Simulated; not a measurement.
# Al(111) / 3 layers Pt(111) / Al(111): resistance against film thickness, part 2 of 2

How does the resistance across the layers grow with the film in Al(111) / 3 layers Pt(111) / Al(111)?

unnamed code; plane-wave DFT, PBE, PAW files; ballistic transport by layer matching (Landauer), zero bias; PAW set soft_1.

So far. Step 2 (With 3 layers): The lead's potential steps by 6.8 meV from period to period, small in itself. The program estimates the junction's conductance to 3.3 % from the k-mesh, 0.5 % from the leads' distance from neutral and 2.8 % from their steps. Step 3 (With 5 layers, film layers 5): The conductance of the junction is 7.1e14 S/m², 4.9 % over the 6.8e14 S/m² of the last finished run, within the error estimates, leads' steps apart, of 3.3 and 4.9 %.

## Step 4: With 6 layers, film layers 6

The stack now holds 6 film layers; the k-mesh follows the cell, and the energies span -0.27 to 0.27 eV.

System of this step: Al(111) / 6 layers Pt(111) / Al(111). The cell holds 15 atoms: 9 Al and 6 Pt. Its edges and angles: a = 2.862 Å, b = 2.862 Å, c = 33.786 Å, α = 90.0°, β = 90.0°, γ = 120.0°. It derives from Al and Pt. Regions: lead, 9 atoms (9 Al); films, 6 atoms (6 Pt). The structure is stacked along c, and the current runs across the ab planes.

input.yaml reads:

```yaml
crystal:
  lattice:
    - [2.862347037, 0.0, 0.0]
    - [-1.4311735185, 2.4788652485, 0.0]
    - [0.0, 0.0, 33.7856951522]
  atoms:
    - { symbol: Al, position: [0.0, 0.0, 0.0345870724] }
    - { symbol: Al, position: [0.3333333333, 0.6666666667, 0.1037612172] }
    - { symbol: Al, position: [0.6666666667, 0.3333333333, 0.172935362] }
    - { symbol: Al, position: [0.0, 0.0, 0.2421095069] }
    - { symbol: Pt, position: [0.3333333333, 0.6666666667, 0.308149304] }
    - { symbol: Pt, position: [0.6666666667, 0.3333333333, 0.3710547534] }
    - { symbol: Pt, position: [0.0, 0.0, 0.4339602029] }
    - { symbol: Pt, position: [0.3333333333, 0.6666666667, 0.4968656523] }
    - { symbol: Pt, position: [0.6666666667, 0.3333333333, 0.5597711018] }
    - { symbol: Pt, position: [0.0, 0.0, 0.6226765512] }
    - { symbol: Al, position: [0.3333333333, 0.6666666667, 0.6887163483] }
    - { symbol: Al, position: [0.6666666667, 0.3333333333, 0.7578904931] }
    - { symbol: Al, position: [0.0, 0.0, 0.827064638] }
    - { symbol: Al, position: [0.3333333333, 0.6666666667, 0.8962387828] }
    - { symbol: Al, position: [0.6666666667, 0.3333333333, 0.9654129276] }
kpoints:
  mp_grid: { grid: [15, 15, 1] }
hamiltonian:
  xc: pbe
  pseudopotentials: { kind: paw, paw: { folder: soft_1 } }
scf:
  occupations: { method: fermi_dirac, width: 0.1 }
output:
  transmission:
    leads: [[0, 1]]
    kmesh: [30, 30]
    e_range: [-0.27, 0.27]
    de: 0.036
  write_potential: true
  write_density: true
  volumetric_format: npy
```

On the command line:

```bash
$ dft run input.yaml --threads 4 --pin off --max-ram 8192MiB --backend cpu --events-out ev --progress --plain --runs-dir out
```

Numbers of over 12 decimals in the logs are rounded to 6 here.

The program printed:

```text
[...]
Crystal: 15 atoms, lattice volume = 239.722 Å³
Basis set: ecut = 420 eV, 4685 PW (Γ)
Bands: 83, of which v1, the nominal top of the filled ones, is band 68 counted from 1 (67 counted from 0)
Symmetry: 12 space group operations
[...]
k-points: 27 of 225
[...]
--- Transmission ---
  basis      : 61 plane waves across, 50 finite elements along
  points     : 91, standing for a mesh of 30 x 30
[...]
filled         : 13.8 meV over the level at which it is neutral
    channels       : 1.354444e0 a spin
[...]
slowest decay  : 0.0636 /Å at (0.3000, 0.3000)
  junction   : crystal 0 to crystal 0, -0.70 to 30.75 Å
    transmission   : 6.264086e-1 a spin
[...]
resistance     : 7.4595e-4 Ω µm² beyond half of each lead's own
[key lines of the parts left out:]
SCF converged after 11 iterations
Free energy (F): -79986.871841 eV
Fermi energy:    13.737566 eV
```

Wall time 38 s (4 threads of Intel Xeon Platinum 8375C at 2.90GHz (Ice Lake), shared host); peak memory 0.98 GiB.

Numbers from this step:

```yaml
free_energy: -79986.8718 eV
energy_at_zero_smearing: -79986.6832 eV
fermi_energy: 13.74 eV
step_of_the_lead_s_potential: 5.2 meV
estimated_errors_of_the_lead_s_conductance: 0, 3.7, 0.2 % (band edges, k-mesh, distance from neutral)
lead_conductance_per_cell: 1.351 G₀
conductance_of_the_junction: 7.02e14 S/m²
junction_conductance_per_cell: 0.6433 G₀
estimated_errors_of_the_junction_s_conductance: 0.3, 0, 4.4, 4.9, 0.1 % (energy step, band edges, k-mesh, leads' steps, distance from neutral)
area_resistance_that_the_stack_adds_contact_term_taken_off_spin_by_spin: 0.7460 fΩ m²
```

Per spin. The transmission, zone mean by energy, zero at the Fermi level:

| energy (eV) | transmission, zone mean |
| --- | --- |
| -0.270 | 0.768 |
| -0.234 | 0.800 |
| -0.198 | 0.761 |
| -0.162 | 0.755 |
| -0.126 | 0.729 |
| -0.090 | 0.657 |
| -0.054 | 0.653 |
| -0.018 | 0.641 |
| 0.018 | 0.626 |
| 0.054 | 0.654 |
| 0.090 | 0.648 |
| 0.126 | 0.681 |
| 0.162 | 0.712 |
| 0.198 | 0.755 |
| 0.234 | 0.678 |
| 0.270 | 0.633 |

The conductance of the junction is 7.0e14 S/m², 1.6 % under the 7.1e14 S/m² of the last finished run, within the error estimates, leads' steps apart, of 4.9 and 4.4 %.

## Step 5: With 8 layers, film layers 8

The stack now holds 8 film layers; the k-mesh follows the cell, and the energies span -0.27 to 0.27 eV.

System of this step: Al(111) / 8 layers Pt(111) / Al(111). The cell holds 18 atoms: 10 Al and 8 Pt. Cell: a = 2.862 Å, b = 2.862 Å, c = 40.373 Å, α = 90.0°, β = 90.0°, γ = 120.0°. It derives from Al and Pt. Regions: lead, 10 atoms (10 Al); films, 8 atoms (8 Pt). The structure is stacked along c, and the current runs across the ab planes.

input.yaml, the sections that differ from step 4:

```yaml
crystal:
  lattice:
    - [2.862347037, 0.0, 0.0]
    - [-1.4311735185, 2.4788652485, 0.0]
    - [0.0, 0.0, 40.3734003979]
  atoms:
    - { symbol: Al, position: [0.0, 0.0, 0.0289435191] }
    - { symbol: Al, position: [0.3333333333, 0.6666666667, 0.0868305572] }
    - { symbol: Al, position: [0.6666666667, 0.3333333333, 0.1447175954] }
    - { symbol: Al, position: [0.0, 0.0, 0.2026046335] }
    - { symbol: Pt, position: [0.3333333333, 0.6666666667, 0.2578687538] }
    - { symbol: Pt, position: [0.6666666667, 0.3333333333, 0.3105099561] }
    - { symbol: Pt, position: [0.0, 0.0, 0.3631511584] }
    - { symbol: Pt, position: [0.3333333333, 0.6666666667, 0.4157923607] }
    - { symbol: Pt, position: [0.6666666667, 0.3333333333, 0.468433563] }
    - { symbol: Pt, position: [0.0, 0.0, 0.5210747653] }
    - { symbol: Pt, position: [0.3333333333, 0.6666666667, 0.5737159676] }
    - { symbol: Pt, position: [0.6666666667, 0.3333333333, 0.6263571699] }
    - { symbol: Al, position: [0.0, 0.0, 0.6816212902] }
    - { symbol: Al, position: [0.3333333333, 0.6666666667, 0.7395083283] }
    - { symbol: Al, position: [0.6666666667, 0.3333333333, 0.7973953665] }
    - { symbol: Al, position: [0.0, 0.0, 0.8552824046] }
    - { symbol: Al, position: [0.3333333333, 0.6666666667, 0.9131694428] }
    - { symbol: Al, position: [0.6666666667, 0.3333333333, 0.9710564809] }
# kpoints, hamiltonian, scf, output: as in step 4
```

The program printed:

```text
[...]
Crystal: 18 atoms, lattice volume = 286.464 Å³
Basis set: ecut = 420 eV, 5619 PW (Γ)
Bands: 105, of which v1, the nominal top of the filled ones, is band 87 counted from 1 (86 counted from 0)
Symmetry: 12 space group operations
[...]
k-points: 27 of 225
[...]
--- Transmission ---
  basis      : 61 plane waves across, 60 finite elements along
  points     : 91, standing for a mesh of 30 x 30
[...]
filled         : 15.0 meV over the level at which it is neutral
    channels       : 1.354444e0 a spin
[...]
slowest decay  : 0.0632 /Å at (0.3000, 0.3000)
  junction   : crystal 0 to crystal 0, -1.64 to 36.40 Å
    transmission   : 6.447517e-1 a spin
[...]
resistance     : 7.3030e-4 Ω µm² beyond half of each lead's own
[key lines of the parts left out:]
SCF converged after 10 iterations
Free energy (F): -105573.706795 eV
Fermi energy:    14.414974 eV
```

Elapsed: 53 s, on 4 threads; peak memory 1.2 GiB; 3.2 min of CPU time.

Numbers from this step:

- free energy: -105573.7068 eV
- energy at zero smearing: -105573.4613 eV
- Fermi energy: 14.41 eV
- step of the lead's potential: 6.5 meV
- estimated errors of the lead's conductance: 0, 3.7, 0.3 % (band edges, k-mesh, distance from neutral)
- conductance of the junction: 7.10e14 S/m²
- junction conductance per cell: 0.6504 G₀
- estimated errors of the junction's conductance: 0.5, 0, 6, 6.6, 1.1 % (energy step, band edges, k-mesh, leads' steps, distance from neutral)
- area resistance that the stack adds (contact term taken off, spin by spin): 0.7303 fΩ m²

Per spin. The transmission, zone mean by energy, zero at the Fermi level:

| energy (eV) | transmission, zone mean |
| --- | --- |
| -0.270 | 0.633 |
| -0.234 | 0.731 |
| -0.198 | 0.759 |
| -0.162 | 0.732 |
| -0.126 | 0.724 |
| -0.090 | 0.713 |
| -0.054 | 0.663 |
| -0.018 | 0.661 |
| 0.018 | 0.645 |
| 0.054 | 0.646 |
| 0.090 | 0.621 |
| 0.126 | 0.597 |
| 0.162 | 0.606 |
| 0.198 | 0.634 |
| 0.234 | 0.625 |
| 0.270 | 0.687 |

The conductance of the junction is 7.1e14 S/m², 1.1 % over the 7.0e14 S/m² of the last finished run, within the error estimates, leads' steps apart, of 4.4 and 6 %.

## Step 6: With 10 layers, film layers 10

The stack now holds 10 film layers; the k-mesh follows the cell, and the energies span -0.27 to 0.27 eV.

System of this step: Al(111) / 10 layers Pt(111) / Al(111). The cell holds 18 atoms: 8 Al and 10 Pt. Cell: a = 2.862 Å, b = 2.862 Å, c = 39.950 Å, α = 90.0°, β = 90.0°, γ = 120.0°. It derives from Al and Pt. Regions: lead, 8 atoms (8 Al); films, 10 atoms (10 Pt). The structure is stacked along c, and the current runs across the ab planes.

input.yaml, the sections that differ from step 5:

```yaml
crystal:
  lattice:
    - [2.862347037, 0.0, 0.0]
    - [-1.4311735185, 2.4788652485, 0.0]
    - [0.0, 0.0, 39.9498159362]
  atoms:
    - { symbol: Al, position: [0.0, 0.0, 0.0292504047] }
    - { symbol: Al, position: [0.3333333333, 0.6666666667, 0.0877512142] }
    - { symbol: Al, position: [0.6666666667, 0.3333333333, 0.1462520236] }
    - { symbol: Al, position: [0.0, 0.0, 0.204752833] }
    - { symbol: Pt, position: [0.3333333333, 0.6666666667, 0.260602914] }
    - { symbol: Pt, position: [0.6666666667, 0.3333333333, 0.3138022664] }
    - { symbol: Pt, position: [0.0, 0.0, 0.3670016189] }
    - { symbol: Pt, position: [0.3333333333, 0.6666666667, 0.4202009713] }
    - { symbol: Pt, position: [0.6666666667, 0.3333333333, 0.4734003238] }
    - { symbol: Pt, position: [0.0, 0.0, 0.5265996762] }
    - { symbol: Pt, position: [0.3333333333, 0.6666666667, 0.5797990287] }
    - { symbol: Pt, position: [0.6666666667, 0.3333333333, 0.6329983811] }
    - { symbol: Pt, position: [0.0, 0.0, 0.6861977336] }
    - { symbol: Pt, position: [0.3333333333, 0.6666666667, 0.739397086] }
    - { symbol: Al, position: [0.6666666667, 0.3333333333, 0.795247167] }
    - { symbol: Al, position: [0.0, 0.0, 0.8537479764] }
    - { symbol: Al, position: [0.3333333333, 0.6666666667, 0.9122487858] }
    - { symbol: Al, position: [0.6666666667, 0.3333333333, 0.9707495953] }
# kpoints, hamiltonian, scf, output: as in step 5
```

The program printed:

```text
[...]
Crystal: 18 atoms, lattice volume = 283.459 Å³
Basis set: ecut = 420 eV, 5557 PW (Γ)
Bands: 123, of which v1, the nominal top of the filled ones, is band 102 counted from 1 (101 counted from 0)
Symmetry: 12 space group operations
[...]
k-points: 27 of 225
[...]
--- Transmission ---
  basis      : 61 plane waves across, 63 finite elements along
  points     : 91, standing for a mesh of 30 x 30
[...]
filled         : 17.3 meV over the level at which it is neutral
    channels       : 1.354444e0 a spin
[...]
slowest decay  : 0.0628 /Å at (0.3000, 0.3000)
  junction   : crystal 0 to crystal 0, 0.70 to 38.31 Å
    transmission   : 7.193037e-1 a spin
[...]
resistance     : 6.2509e-4 Ω µm² beyond half of each lead's own
[key lines of the parts left out:]
SCF converged after 10 iterations
Free energy (F): -129548.030942 eV
Fermi energy:    16.134395 eV
```

Wall time 61 s (4 threads); peak memory 1.4 GiB; 3.7 min of CPU time.

This step gave:

* free energy: -129548.0309 eV
* energy at zero smearing: -129547.7531 eV
* Fermi energy: 16.13 eV
* step of the lead's potential: 3.3 meV
* estimated errors of the lead's conductance: 0, 3.8, 0.3 % (band edges, k-mesh, distance from neutral)
* lead conductance per cell: 1.352 G₀
* conductance of the junction: 7.68e14 S/m²
* junction conductance per cell: 0.7032 G₀
* estimated errors of the junction's conductance: 0.1, 0, 5.6, 4.8, 0.7 % (energy step, band edges, k-mesh, leads' steps, distance from neutral)
* area resistance that the stack adds (contact term taken off, spin by spin): 0.6251 fΩ m²

Per spin. Table of transmission, zone mean by energy, zero at the Fermi level:

| energy (eV) | transmission, zone mean |
| --- | --- |
| -0.270 | 0.691 |
| -0.234 | 0.715 |
| -0.198 | 0.635 |
| -0.162 | 0.619 |
| -0.126 | 0.660 |
| -0.090 | 0.701 |
| -0.054 | 0.729 |
| -0.018 | 0.727 |
| 0.018 | 0.719 |
| 0.054 | 0.664 |
| 0.090 | 0.680 |
| 0.126 | 0.636 |
| 0.162 | 0.606 |
| 0.198 | 0.601 |
| 0.234 | 0.629 |
| 0.270 | 0.591 |

The conductance of the junction is 7.7e14 S/m², 8.1 % over the 7.1e14 S/m² of the last finished run, no more than the error estimates, leads' steps apart, of 6 and 5.6 % together.

## Step 7: The ladder

Times are for 4 threads of Intel Xeon Platinum 8375C at 2.90GHz (Ice Lake), shared host. The runs compared:

| no. | film layers | area resistance that the stack adds (contact term taken off, spin by spin) (fΩ m²) | conductance of the junction (S/m²) | time | memory (GiB) |
| --- | --- | --- | --- | --- | --- |
| 1 | 3 | 0.7917 | 6.81e14 | 60 s | 0.71 |
| 2 | 5 | 0.7240 | 7.14e14 | 38 s | 0.94 |
| 3 | 6 | 0.7460 | 7.02e14 | 38 s | 0.98 |
| 4 | 8 | 0.7303 | 7.10e14 | 53 s | 1.2 |
| 5 | 10 | 0.6251 | 7.68e14 | 61 s | 1.4 |

## Step 8: With 5 layers

The same run once more with an input made wrong on purpose.

This step: plane-wave DFT, PBE, PAW files; ballistic transport by layer matching (Landauer), zero bias; changed: output.transmission.leads = [[0, 7], [1, 14]], scf.max_iter = 75.

System of this step: Al(111) / 5 layers Pt(111) / Al(111). The cell holds 15 atoms: 10 Al and 5 Pt. Its edges and angles: a = 2.862 Å, b = 2.862 Å, c = 33.997 Å, α = 90.0°, β = 90.0°, γ = 120.0°. It derives from Al and Pt. Regions: lead, 10 atoms (10 Al); films, 5 atoms (5 Pt). The structure is stacked along c, and the current runs across the ab planes.

input.yaml reads:

```yaml
crystal:
  lattice:
    - [2.862347037, 0.0, 0.0]
    - [-1.4311735185, 2.4788652485, 0.0]
    - [0.0, 0.0, 33.9974873831]
  atoms:
    - { symbol: Al, position: [0.0, 0.0, 0.0343716073] }
    - { symbol: Al, position: [0.3333333333, 0.6666666667, 0.1031148218] }
    - { symbol: Al, position: [0.6666666667, 0.3333333333, 0.1718580364] }
    - { symbol: Al, position: [0.0, 0.0, 0.2406012509] }
    - { symbol: Pt, position: [0.3333333333, 0.6666666667, 0.3062296436] }
    - { symbol: Pt, position: [0.6666666667, 0.3333333333, 0.3687432145] }
    - { symbol: Pt, position: [0.0, 0.0, 0.4312567855] }
    - { symbol: Pt, position: [0.3333333333, 0.6666666667, 0.4937703564] }
    - { symbol: Pt, position: [0.6666666667, 0.3333333333, 0.5562839273] }
    - { symbol: Al, position: [0.0, 0.0, 0.62191232] }
    - { symbol: Al, position: [0.3333333333, 0.6666666667, 0.6906555345] }
    - { symbol: Al, position: [0.6666666667, 0.3333333333, 0.7593987491] }
    - { symbol: Al, position: [0.0, 0.0, 0.8281419636] }
    - { symbol: Al, position: [0.3333333333, 0.6666666667, 0.8968851782] }
    - { symbol: Al, position: [0.6666666667, 0.3333333333, 0.9656283927] }
kpoints:
  mp_grid: { grid: [15, 15, 1] }
hamiltonian:
  xc: pbe
  pseudopotentials: { kind: paw, paw: { folder: soft_1 } }
scf:
  occupations: { method: fermi_dirac, width: 0.1 }
  max_iter: 75
output:
  transmission:
    leads: [[0, 7], [1, 14]]
    kmesh: [30, 30]
    e_range: [-0.27, 0.27]
    de: 0.036
  write_potential: true
  write_density: true
  volumetric_format: npy
```

The program printed:

```text
Error: inconsistent input (output.transmission.leads, crystal): the sites of the lead [0, 7] differ in their species, or no multiple of their step up to half the cell repeats the moments and Hubbard potentials there.
List the leads and leave barriers out. Name each by two sites of one ion a step apart, counted from 0. A search, which can't tell a lead from a barrier or a film with its gap, finds:
  [13, 14]  Al1, period 2.3371 Å from a height of 30.02 Å
  [5, 6]  Pt1, period 2.1253 Å from a height of 12.90 Å
```

It took 0.05 s on 4 threads; peak memory 0.12 GiB.

The input was rejected at the start.

The program's message: “Error: inconsistent input (output.transmission.leads, crystal): the sites of the lead [0, 7] differ in their species, or no multiple of their step up to half the cell repeats the moments and Hubbard p …”

The change that led to it: output.transmission.leads = [[0, 7], [1, 14]].

## Step 9: Results

```yaml
area_resistance_3_layers: 0.792 fΩ m²
area_resistance_5_layers: 0.724 fΩ m²
area_resistance_6_layers: 0.746 fΩ m²
area_resistance_8_layers: 0.730 fΩ m²
area_resistance_10_layers: 0.625 fΩ m²
```

**Reading.** The stack adds 0.79 fΩ m² with 3 layers and 0.63 fΩ m² with 10. From 5 layers on no step exceeds the two runs' error estimates together, as expected where only the two interfaces scatter; half the mean, 0.35 fΩ m², is a rough coherent figure for one interface. Atoms sit on ideal sites and aren't relaxed. Spin-orbit coupling is left out, which matters for Pt. Pt(111) is stretched by 3.2 % in plane to fit Al(111), at its own atomic volume.

[Logs are printed without paths, hosts, clocks, repeated set-up lines and the standing remarks that a program may print on its own settings, such as how far it seeks lower states.]

[Hosts, paths, dates, database ids (printed as entryN), source tags and the programs' standing remarks are cut or masked in the printed files.]
